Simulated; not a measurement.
# SnS2 monolayer (2H): modes against uniaxial strain along the armchair direction, normal to a, with the width clamped, part 2 of 3

Aim: how do the optical modes of SnS2 monolayer (2H) shift and split under this strain?

DFT PBE, scalar-relativistic, plane waves, PAW; PAW set soft_1.

So far: The structure; A rough relaxation first; Bringing the structure to rest.

### Step 4. Tight relaxation

Phonons need small forces and stress, so the relaxation is finished with tight tolerances on 9×9×1 k points.

input.yaml reads:

```yaml
crystal:
  lattice:
    - [3.6150934786, 0.0, 0.0]
    - [-1.8075467393, 3.1307627895, 0.0]
    - [0.0, 0.0, 30.0]
  atoms:
    - { symbol: Sn, position: [0.3333333333, 0.6666666667, 0.3333333333] }
    - { symbol: S, position: [0.6666666667, 0.3333333333, 0.3871887067] }
    - { symbol: S, position: [0.6666666667, 0.3333333333, 0.27947796] }
  periodic: [true, true, false]
kpoints:
  mp_grid: { grid: [9, 9, 1] }
hamiltonian:
  xc: pbe
  pseudopotentials: { kind: paw, paw: { folder: soft_1 } }
scf:
  occupations: { method: fixed }
output:
  forces: true
  stress: true
  eigenvalues: true
  write_density: true
  write_potential: true
  elf: true
  volumetric_format: npy
relax:
  adjacent_minimum: "off"
  f_tol: 0.001
  max_steps: 60
  cell: { stress_2d_tol: 0.002 }
```

On the command line:

```console
dft run input.yaml --threads 4 --pin off --max-ram 16384MiB --backend cpu --events-out ev --progress --plain --runs-dir out
```

Numbers of over 12 decimals in the logs are rounded to 6 here.

Output:

```text
[...]
Crystal: 3 atoms, lattice volume = 339.540 Å³
Basis set: ecut = 420 eV, 6569 PW (Γ), exchange–correlation on 50×50×432 points (8 copies of the dense FFT grid, shifted against one another)
Bands: 17, of which v1, the nominal top of the filled ones, is band 13 counted from 1 (12 counted from 0)
Symmetry: 12 space group operations
[...]
k-points: 12 of 81 (time reversal used)
[...]
--- Relaxed structure (4 steps of the walk, 3 accepted, 1 SCFs on fresh bases) ---
[...]
cell:  # Å, volume = 339.4630 Å³
    - [3.614684, 0.0, 0.0]
    - [-1.807342, 3.130408, 0.0]
    - [0.0, 0.0, 30.0]
  atoms:
    - { symbol: Sn, position: [0.333333, 0.666667, 0.333333] }
    - { symbol: S, position: [0.666667, 0.333333, 0.387194] }
    - { symbol: S, position: [0.666667, 0.333333, 0.279473] }
[key lines of the parts left out:]
SCF converged after 10 iterations
Free energy (F): -7828.700767 eV
Fermi energy:    -6.426500 eV
P = ½ c Tr σ = -0.0013 N/m
```

Wall time 15 s (4 threads of Arm Neoverse V1, shared host); peak memory 0.58 GiB; 54 s of CPU time.

Little changed from the start: no atom moved by 0.005 Å and no cell edge by 0.1 %.

Numbers from this step:

```yaml
gap_on_the_k_mesh: 0.8530 eV
area_per_atom: 3.772 Å²
```

ELF in the ac plane at fractional y = 0.333, with atoms of S within 0.2 Å of it. It is the smooth field of the valence electrons, not physical close to the nuclei.

Values, 24 rows by 14 columns, each cell a mean:
```
0.00 0.00 0.00 0.00 0.00 0.00 0.00 0.00 0.00 0.00 0.00 0.00 0.00 0.00
0.00 0.00 0.00 0.00 0.00 0.00 0.00 0.00 0.00 0.00 0.00 0.00 0.00 0.00
0.00 0.00 0.00 0.00 0.00 0.00 0.00 0.00 0.00 0.00 0.00 0.00 0.00 0.00
0.00 0.00 0.00 0.00 0.00 0.00 0.00 0.00 0.00 0.00 0.00 0.00 0.00 0.00
0.00 0.00 0.00 0.00 0.00 0.00 0.00 0.00 0.00 0.00 0.00 0.00 0.00 0.00
0.00 0.00 0.00 0.00 0.00 0.00 0.00 0.00 0.00 0.00 0.00 0.00 0.00 0.00
0.00 0.00 0.00 0.00 0.00 0.00 0.00 0.00 0.00 0.00 0.00 0.00 0.00 0.00
0.00 0.00 0.00 0.00 0.00 0.00 0.00 0.00 0.00 0.00 0.00 0.00 0.00 0.00
0.00 0.00 0.00 0.00 0.00 0.00 0.00 0.00 0.00 0.00 0.00 0.00 0.00 0.00
0.00 0.00 0.00 0.00 0.00 0.00 0.00 0.00 0.00 0.00 0.00 0.00 0.00 0.00
0.00 0.00 0.00 0.00 0.00 0.00 0.00 0.00 0.00 0.00 0.00 0.00 0.00 0.00
0.00 0.00 0.00 0.00 0.00 0.00 0.00 0.00 0.00 0.00 0.00 0.00 0.00 0.00
0.01 0.00 0.00 0.00 0.01 0.02 0.06 0.10 0.14 0.15 0.15 0.12 0.08 0.04
0.22 0.06 0.01 0.03 0.15 0.39 0.60 0.71 0.77 0.79 0.78 0.74 0.65 0.50
0.55 0.23 0.08 0.15 0.42 0.72 0.84 0.78 0.50 0.34 0.39 0.69 0.84 0.80
0.34 0.26 0.23 0.25 0.30 0.40 0.49 0.50 0.47 0.44 0.45 0.49 0.50 0.45
0.39 0.27 0.22 0.24 0.34 0.48 0.59 0.61 0.54 0.47 0.50 0.59 0.61 0.55
0.53 0.20 0.06 0.12 0.40 0.71 0.84 0.79 0.57 0.45 0.49 0.72 0.84 0.79
0.16 0.04 0.01 0.02 0.10 0.30 0.50 0.61 0.68 0.70 0.70 0.64 0.55 0.40
0.00 0.00 0.00 0.00 0.00 0.01 0.03 0.06 0.08 0.09 0.09 0.07 0.04 0.02
0.00 0.00 0.00 0.00 0.00 0.00 0.00 0.00 0.00 0.00 0.00 0.00 0.00 0.00
0.00 0.00 0.00 0.00 0.00 0.00 0.00 0.00 0.00 0.00 0.00 0.00 0.00 0.00
0.00 0.00 0.00 0.00 0.00 0.00 0.00 0.00 0.00 0.00 0.00 0.00 0.00 0.00
0.00 0.00 0.00 0.00 0.00 0.00 0.00 0.00 0.00 0.00 0.00 0.00 0.00 0.00
```
Columns run along a (3.6 Å), rows up along c (30.0 Å). Atoms in or near the plane, at fractional coordinates: S at (0.67, 0.39), S at (0.67, 0.28).

Electrostatic potential energy in the ac plane at fractional y = 0.333, with atoms of S within 0.2 Å of it. With pseudopotentials it is smooth inside the atoms' cores, unlike the true potential.

Ten even steps from '_' (-31 eV) to '@' (0 eV), each cell a mean:
```
@@@@@@@@@@@@@@@@@@@@@@@@@@@@
@@@@@@@@@@@@@@@@@@@@@@@@@@@@
@@@@@@@@@@@@@@@@@@@@@@@@@@@@
@@@@@@@@@@@@@@@@@@@@@@@@@@@@
@@@@@@@@@@@@@@@@@@@@@@@@@@@@
@@@@@@@@@@@@@@@@@@@@@@@@@@@@
@@@@@@@@@@@@@@@@@@@@@@@@@@@@
@@@@@@@@@@@@@@@@@@@@@@@@@@@@
@@@@@@@@@@@@@@@@@@@@@@@@@@@@
@@@@@@@@@@@@@@@@@@@@@@@@@@@@
@@@@@@@@@@@@@@@@@@@@@@@@@@@@
@@@@@@@@@@@@@@@@@@@@@@@@@@@@
@@@@@@@@@@@@@@@@@@@@@@@@@@@@
@@@@@@@@@@@@@@@@%%%%%%@@@@@@
%%@@@@@@%%##==..________--**
##**++****####**++++++**####
####****######++======++**##
%%@@@@@@@@%%++::..____..--##
@@@@@@@@@@@@@@@@@@@@@@@@@@@@
@@@@@@@@@@@@@@@@@@@@@@@@@@@@
@@@@@@@@@@@@@@@@@@@@@@@@@@@@
@@@@@@@@@@@@@@@@@@@@@@@@@@@@
@@@@@@@@@@@@@@@@@@@@@@@@@@@@
@@@@@@@@@@@@@@@@@@@@@@@@@@@@
```
Columns run along a (3.6 Å; values clipped at the 3rd and 97th percentile), rows up along c (30.0 Å). Atoms in or near the plane, at fractional coordinates: S at (0.67, 0.39), S at (0.67, 0.28).

Valence density in the ac plane at fractional y = 0.333, with atoms of S within 0.2 Å of it. It is the smooth field of the valence electrons, not physical close to the nuclei.

Values in units of 1e-1 e/Å³, 24 rows by 14 columns, each cell a mean:
```
0.0 0.0 0.0 0.0 0.0 0.0 0.0 0.0 0.0 0.0 0.0 0.0 0.0 0.0
0.0 0.0 0.0 0.0 0.0 0.0 0.0 0.0 0.0 0.0 0.0 0.0 0.0 0.0
0.0 0.0 0.0 0.0 0.0 0.0 0.0 0.0 0.0 0.0 0.0 0.0 0.0 0.0
0.0 0.0 0.0 0.0 0.0 0.0 0.0 0.0 0.0 0.0 0.0 0.0 0.0 0.0
0.0 0.0 0.0 0.0 0.0 0.0 0.0 0.0 0.0 0.0 0.0 0.0 0.0 0.0
0.0 0.0 0.0 0.0 0.0 0.0 0.0 0.0 0.0 0.0 0.0 0.0 0.0 0.0
0.0 0.0 0.0 0.0 0.0 0.0 0.0 0.0 0.0 0.0 0.0 0.0 0.0 0.0
0.0 0.0 0.0 0.0 0.0 0.0 0.0 0.0 0.0 0.0 0.0 0.0 0.0 0.0
0.0 0.0 0.0 0.0 0.0 0.0 0.0 0.0 0.0 0.0 0.0 0.0 0.0 0.0
0.0 0.0 0.0 0.0 0.0 0.0 0.0 0.0 0.0 0.0 0.0 0.0 0.0 0.0
0.0 0.0 0.0 0.0 0.0 0.0 0.0 0.0 0.0 0.0 0.0 0.0 0.0 0.0
0.0 0.0 0.0 0.0 0.0 0.0 0.0 0.0 0.0 0.0 0.0 0.0 0.0 0.0
0.0 0.0 0.0 0.0 0.0 0.0 0.0 0.0 0.0 0.0 0.0 0.0 0.0 0.0
0.3 0.2 0.1 0.1 0.2 0.4 0.8 1.4 2.0 2.3 2.2 1.6 1.0 0.6
1.9 1.0 0.7 0.9 1.5 3.2 6.5 9.5 9.2 7.4 8.3 9.9 7.9 4.5
2.4 2.4 2.5 2.5 2.4 2.6 3.3 4.2 4.9 5.1 5.0 4.5 3.6 2.8
2.4 2.1 2.1 2.2 2.3 2.9 4.2 5.6 6.3 6.3 6.3 6.0 4.7 3.4
1.6 0.9 0.6 0.7 1.3 2.8 5.8 8.5 8.5 7.2 7.9 9.0 7.0 3.9
0.2 0.1 0.1 0.1 0.1 0.3 0.5 0.7 1.0 1.2 1.1 0.8 0.6 0.3
0.0 0.0 0.0 0.0 0.0 0.0 0.0 0.0 0.0 0.0 0.0 0.0 0.0 0.0
0.0 0.0 0.0 0.0 0.0 0.0 0.0 0.0 0.0 0.0 0.0 0.0 0.0 0.0
0.0 0.0 0.0 0.0 0.0 0.0 0.0 0.0 0.0 0.0 0.0 0.0 0.0 0.0
0.0 0.0 0.0 0.0 0.0 0.0 0.0 0.0 0.0 0.0 0.0 0.0 0.0 0.0
0.0 0.0 0.0 0.0 0.0 0.0 0.0 0.0 0.0 0.0 0.0 0.0 0.0 0.0
```
Columns run along a (3.6 Å), rows up along c (30.0 Å). Atoms in or near the plane, at fractional coordinates: S at (0.67, 0.39), S at (0.67, 0.28).

The largest force component left is 0.19 meV/Å, within the tolerances set.

### Step 5. Modes at rest

The force constants come from the linear response of the density to a displacement.

The modes at rest are the reference of the series.

input.yaml, the sections that differ from step 4:

```yaml
crystal:
  lattice:
    - [3.6146835412, 0.0, 0.0]
    - [-1.8073417706, 3.1304077733, 0.0]
    - [0.0, 0.0, 30.0]
  atoms:
    - { symbol: Sn, position: [0.3333333333, 0.6666666667, 0.3333333333] }
    - { symbol: S, position: [0.6666666667, 0.3333333333, 0.3871938673] }
    - { symbol: S, position: [0.6666666667, 0.3333333333, 0.2794727994] }
  periodic: [true, true, false]
output:
  eigenvalues: true
phonons:
  method: dfpt
# kpoints, hamiltonian, scf: as in step 4
# relax: removed
```

Output:

```text
[...]
Crystal: 3 atoms, lattice volume = 339.463 Å³
Basis set: ecut = 420 eV, 6569 PW (Γ), exchange–correlation on 50×50×432 points (8 copies of the dense FFT grid, shifted against one another)
Bands: 17, of which v1, the nominal top of the filled ones, is band 13 counted from 1 (12 counted from 0)
Symmetry: 12 space group operations
k-points: 25 of 81 (irreducible under 2 space group operations, time reversal used)
[...]
SCF iter   1: F=—  HF=-7829.347585 eV  |F-HF|=—  |Δ(HF+E_count)|=         —  Δρ=1.86e-2  dr2=2.25e0  ethr=3.10e-3  ⟨swp⟩=8.4  Hψ=2706  notcnv=0  defer=49
[...]
SCF iter  10: F=-7828.700767 eV  HF=-7828.700767 eV  |F-HF|=1.00e-11  |Δ(HF+E_count)|=  6.28e-11  Δρ=4.43e-8  dr2=4.10e-12  ethr=1.00e-12  ⟨swp⟩=22.4  Hψ=5510  notcnv=0
SCF 1 converged in 10 iterations: F = -7828.700767 eV  dr2 = 4.10e-12
[...]
DFPT response loops at Γ: preconditioner auto → none (the input reference at scf.mixing.eps_inf says where Resta's filter doesn't serve); β = 0.50; Broyden in place of MSR1
SCF converged after 10 iterations
Free energy (F): -7828.700767 eV
[...]
Internal energy: -7828.700767 eV  (E = F + TS)
E sigma→0 (E₀):  -7828.700767 eV
Fermi energy:    -6.426501 eV
[...]
--- Band table (eV; the first three rows and the last of 25) ---
  k-point 0: bands = [... 9 lower, -7.1935, -7.1935, -6.4265, -6.4265, -5.3289, -1.8501, -1.3855, -1.3855]
  k-point 1: bands = [... 9 lower, -7.8296, -7.4150, -6.9867, -6.5087, -4.7375, -1.9417, -1.2885, -1.1376]
  k-point 2: bands = [... 9 lower, -8.4810, -7.8958, -7.2976, -6.7036, -4.5493, -2.6619, -0.7500, -0.7299]
  k-point 24: bands = [... 9 lower, -9.6740, -9.6579, -7.7287, -6.8245, -4.6487, -2.8160, -0.8731, -0.1523]
--- Phonons (Γ-DFPT): 4 representative perturbations + reference, on 25 of 81 k-points (Σ response iterations 19) ---
  k mesh reduced under 2 symmetry operations, with k and −k counted as one. Each operation leaves every solved perturbation unchanged. A smaller set is not used because it would not reduce the number of displacements times k-points to solve
  ASR residual: 4.358e-5 → 0.000e0 eV/Å²; symmetrization residual: 1.285e-5 eV/Å²
  ASR residual per site (eV/Å²): 4.36e-5 4.05e-5 4.05e-5
  Γ frequencies (cm⁻¹): -119.26 -119.26 0.00 0.00 0.00 184.60 184.60 334.97 350.07
  non-analytic LO–TO correction: not included (Born effective charges unavailable; polar crystals: no LO–TO splitting at Γ)
```

Wall time 29 s (4 threads); peak memory 0.98 GiB.

Reading the cycles: dr2 is the Hartree energy of the density residual (eV), the measure of convergence; HF is the Harris–Foulkes estimate of the energy, which meets the free energy F at convergence.

Numbers from this step:

- sum-rule residual before enforcement: 4.36e-5 eV/Å²
- point group: -6m2
- highest optical mode at the zone centre (no LO-TO term): 350.1 cm⁻¹
- lowest optical zone-centre mode: -119.3 cm⁻¹

Without the LO-TO term. Patterns of degenerate modes are one choice out of their space. The modes at Γ (shares of kinetic energy by element, %) (negative means imaginary):

| mode | frequency (cm⁻¹) | symmetry | Sn % | S % |
| --- | --- | --- | --- | --- |
| 1 | -119.3 | E'' | 0 | 100 |
| 2 | -119.3 | E'' | 0 | 100 |
| 3 | 0.0 | acoustic | 65 | 35 |
| 4 | 0.0 | acoustic | 65 | 35 |
| 5 | 0.0 | acoustic | 65 | 35 |
| 6 | 184.6 | E' | 35 | 65 |
| 7 | 184.6 | E' | 35 | 65 |
| 8 | 335.0 | A2'' | 35 | 65 |
| 9 | 350.1 | A1' | 0 | 100 |

Displacements in mode 2 (-119.3 cm⁻¹), the largest set to 1:
```
Sn1  0.00  0.00  0.00
S2   0.13 -1.00  0.00
S3  -0.13  1.00  0.00
```

Displacements in mode 6 (184.6 cm⁻¹), the largest set to 1:
```
Sn1  0.00  0.54  0.00
S2   0.00 -1.00  0.00
S3   0.00 -1.00  0.00
```

Before it was imposed, the acoustic sum rule was missed by 4.4e-5 eV/Å². Small misses are needed for a sound result but don't prove that mesh and cutoff are converged. The lowest optical mode is imaginary, 119.3i cm⁻¹, so the energy falls along it.

### Step 6. Relaxation of a member: uniaxial strain of +5 % along the armchair direction, normal to a, with the width clamped

The cell takes a uniaxial strain of +5 % along the armchair direction, normal to a, with the width clamped. The cell is held, and the atoms relax in it.

input.yaml reads:

```yaml
crystal:
  lattice:
    - [3.6146835412, 0.0, 0.0]
    - [-1.8073417706, 3.2869281618, 0.0]
    - [0.0, 0.0, 30.0]
  atoms:
    - { symbol: Sn, position: [0.3334254002, 0.6668508003, 0.3333333333] }
    - { symbol: S, position: [0.6666206333, 0.3332412665, 0.3870192398] }
    - { symbol: S, position: [0.6666206333, 0.3332412665, 0.2796474268] }
  periodic: [true, true, false]
kpoints:
  mp_grid: { grid: [9, 9, 1] }
hamiltonian:
  xc: pbe
  pseudopotentials: { kind: paw, paw: { folder: soft_1 } }
scf:
  occupations: { method: gaussian, width: 0.02 }
output:
  forces: true
  stress: true
  eigenvalues: true
relax:
  adjacent_minimum: "off"
  f_tol: 0.001
  max_steps: 60
```

Output:

```text
[...]
--- Relaxed structure (5 steps of the walk, 4 accepted, 0 SCFs on fresh bases) ---
  F+E_penalty+E_count = -7828.62871479 eV   max|allowed force component| = 4.601e-4 eV/Å
  cell:  # Å, volume = 356.4362 Å³
    - [3.6146835412, 0.0, 0.0]
    - [-1.8073417706, 3.2869281618, 0.0]
    - [0.0, 0.0, 30.0]
  atoms:
    - { symbol: Sn, position: [0.333118, 0.666235, 0.3333333333] }
    - { symbol: S, position: [0.666775, 0.333549, 0.386992] }
    - { symbol: S, position: [0.666775, 0.333549, 0.279675] }
[key lines of the parts left out:]
SCF converged after 2 iterations
Free energy (F): -7828.628715 eV
Fermi energy:    -6.161287 eV
P = ½ c Tr σ = -2.3632 N/m
```

The job ended after 22 s (4 threads; peak memory 0.65 GiB).

No atom moved by 0.005 Å in the relaxation.

This step gave:

* gap on the k-mesh: 0.6459 eV
* area per atom: 3.96 Å²

The largest force component left is 0.46 meV/Å.

### Step 7. Zone-centre modes of the member: uniaxial strain of +5 % along the armchair direction, normal to a, with the width clamped

The zone-centre modes follow for uniaxial strain of +5 % along the armchair direction, normal to a, with the width clamped.

input.yaml, the sections that differ from step 6:

```yaml
crystal:
  lattice:
    - [3.6146835412, 0.0, 0.0]
    - [-1.8073417706, 3.2869281618, 0.0]
    - [0.0, 0.0, 30.0]
  atoms:
    - { symbol: Sn, position: [0.3331175148, 0.6662350295, 0.3333333333] }
    - { symbol: S, position: [0.666774576, 0.3335491519, 0.3869919511] }
    - { symbol: S, position: [0.666774576, 0.3335491519, 0.2796747155] }
  periodic: [true, true, false]
scf:
  occupations: { method: fixed }
output:
  eigenvalues: true
phonons:
  method: dfpt
# kpoints, hamiltonian: as in step 6
# relax: removed
```

Output:

```text
zone centre: on kpoints.mp_grid the ground state, and the responses unless they are solved on pairs of k-points, stand on 25 of the mesh's 81 k-points, reduced under 2 symmetry operations, with k and −k counted as one. Each operation leaves every solved displacement unchanged or reverses it
[...]
Crystal: 3 atoms, lattice volume = 356.436 Å³
Basis set: ecut = 420 eV, 6953 PW (Γ), exchange–correlation on 54×54×432 points (8 copies of the dense FFT grid, shifted against one another)
Bands: 17, of which v1, the nominal top of the filled ones, is band 13 counted from 1 (12 counted from 0)
Symmetry: 4 space group operations
k-points: 25 of 81 (irreducible under 2 space group operations, time reversal used)
[...]
SCF iter   1: F=—  HF=-7829.294102 eV  |F-HF|=—  |Δ(HF+E_count)|=         —  Δρ=1.81e-2  dr2=2.37e0  ethr=3.10e-3  ⟨swp⟩=7.6  Hψ=2549  notcnv=0  defer=48
[...]
SCF iter  10: F=-7828.628715 eV  HF=-7828.628715 eV  |F-HF|=6.09e-11  |Δ(HF+E_count)|=  2.16e-10  Δρ=1.03e-7  dr2=2.70e-11  ethr=1.00e-12  ⟨swp⟩=22.6  Hψ=5567  notcnv=0
SCF 1 converged in 10 iterations: F = -7828.628715 eV  dr2 = 2.70e-11
[...]
SCF converged after 10 iterations
Free energy (F): -7828.628715 eV
[...]
Internal energy: -7828.628715 eV  (E = F + TS)
E sigma→0 (E₀):  -7828.628715 eV
Fermi energy:    -6.483830 eV
[...]
--- Band table (eV; the first three rows and the last of 25) ---
  k-point 0: bands = [... 9 lower, -7.5080, -7.2767, -6.7003, -6.4838, -5.7414, -2.2715, -1.9656, -1.4693]
  k-point 1: bands = [... 9 lower, -7.7512, -7.4484, -7.1271, -6.5432, -5.1143, -2.3494, -1.7306, -1.2551]
  k-point 2: bands = [... 9 lower, -8.5479, -7.8305, -7.2077, -6.6864, -4.7901, -2.8549, -1.0327, -0.8648]
  k-point 24: bands = [... 9 lower, -9.6443, -9.5351, -7.7054, -6.7454, -4.9754, -2.9203, -1.4980, -0.6866]
[...]
ASR residual: 7.872e-5 → 0.000e0 eV/Å²; symmetrization residual: 6.816e-6 eV/Å²
  ASR residual per site (eV/Å²): 7.87e-5 7.23e-5 7.23e-5
  Γ frequencies (cm⁻¹): -147.43 -123.62 0.00 0.00 0.00 160.06 179.39 315.36 344.10
[...]
```

It took 36 s on 4 threads; peak memory 1 GiB; 2.3 min of CPU time.

This step gave:

```yaml
sum_rule_residual_before_enforcement: 7.87e-5 eV/Å²
point_group: mm2
highest_optical_mode_at_the_zone_centre_no_lo_to_term: 344.1 cm⁻¹
lowest_optical_zone_centre_mode: -147.4 cm⁻¹
```

Without the LO-TO term. Patterns of degenerate modes are one choice out of their space. The modes at Γ (shares of kinetic energy by element, %) (negative means imaginary):

| mode | frequency (cm⁻¹) | symmetry | Sn % | S % |
| --- | --- | --- | --- | --- |
| 1 | -147.4 | B1 | 0 | 100 |
| 2 | -123.6 | A2 | 0 | 100 |
| 3 | 0.0 | acoustic | 65 | 35 |
| 4 | 0.0 | acoustic | 65 | 35 |
| 5 | 0.0 | acoustic | 65 | 35 |
| 6 | 160.1 | A1 | 35 | 65 |
| 7 | 179.4 | B2 | 35 | 65 |
| 8 | 315.4 | B1 | 35 | 65 |
| 9 | 344.1 | A1 | 0 | 100 |

Displacements in mode 1 (-147.4 cm⁻¹), the largest set to 1:
```
Sn1  0.00  0.00 -0.01
S2   0.00  1.00  0.02
S3   0.00 -1.00  0.02
```

Displacements in mode 6 (160.1 cm⁻¹), the largest set to 1:
```
Sn1  0.00  0.54  0.00
S2   0.00 -1.00 -0.06
S3   0.00 -1.00  0.06
```

The lowest optical mode is imaginary, 147.4i cm⁻¹, so the energy falls along it, and the highest lies at 344.1 cm⁻¹.

### Step 8. Relaxation of a member: uniaxial strain of -3 % along the armchair direction, normal to a, with the width clamped

The cell takes a uniaxial strain of -3 % along the armchair direction, normal to a, with the width clamped. The cell is held, and the atoms relax in it.

input.yaml reads:

```yaml
crystal:
  lattice:
    - [3.6146835412, 0.0, 0.0]
    - [-1.8073417706, 3.0364955402, 0.0]
    - [0.0, 0.0, 30.0]
  atoms:
    - { symbol: Sn, position: [0.3326218045, 0.665243609, 0.3333333333] }
    - { symbol: S, position: [0.6670224311, 0.3340448622, 0.3873152224] }
    - { symbol: S, position: [0.6670224311, 0.3340448622, 0.2793514442] }
  periodic: [true, true, false]
kpoints:
  mp_grid: { grid: [9, 9, 1] }
hamiltonian:
  xc: pbe
  pseudopotentials: { kind: paw, paw: { folder: soft_1 } }
scf:
  occupations: { method: gaussian, width: 0.02 }
output:
  forces: true
  stress: true
  eigenvalues: true
relax:
  adjacent_minimum: "off"
  f_tol: 0.001
  max_steps: 60
```

Output:

```text
[...]
Crystal: 3 atoms, lattice volume = 329.279 Å³
Basis set: ecut = 420 eV, 6361 PW (Γ), exchange–correlation on 50×48×432 points (8 copies of the dense FFT grid, shifted against one another)
Bands: 17, of which v1, the nominal top of the filled ones, is band 13 counted from 1 (12 counted from 0)
Symmetry: 4 space group operations
[...]
--- Relaxed structure (5 steps of the walk, 4 accepted, 0 SCFs on fresh bases) ---
  F+E_penalty+E_count = -7828.67091842 eV   max|allowed force component| = 2.837e-5 eV/Å
  cell:  # Å, volume = 329.2791 Å³
    - [3.6146835412, 0.0, 0.0]
    - [-1.8073417706, 3.0364955402, 0.0]
    - [0.0, 0.0, 30.0]
  atoms:
    - { symbol: Sn, position: [0.332131, 0.664262, 0.3333333333] }
    - { symbol: S, position: [0.667268, 0.334536, 0.387383] }
    - { symbol: S, position: [0.667268, 0.334536, 0.279283] }
[key lines of the parts left out:]
SCF converged after 4 iterations
Free energy (F): -7828.670918 eV
Fermi energy:    -5.900050 eV
P = ½ c Tr σ = 1.8191 N/m
```

Run time: 20 s. Hardware: 4 threads; peak memory 0.62 GiB; 79 s of CPU time.

(Part 2 of 3 ends here.)

[Logs are printed without paths, hosts, clocks, repeated set-up lines and the standing remarks that a program may print on its own settings, such as how far it seeks lower states.]

[Hosts, paths, dates, database ids (printed as entryN), source tags and the programs' standing remarks are cut or masked in the printed files.]
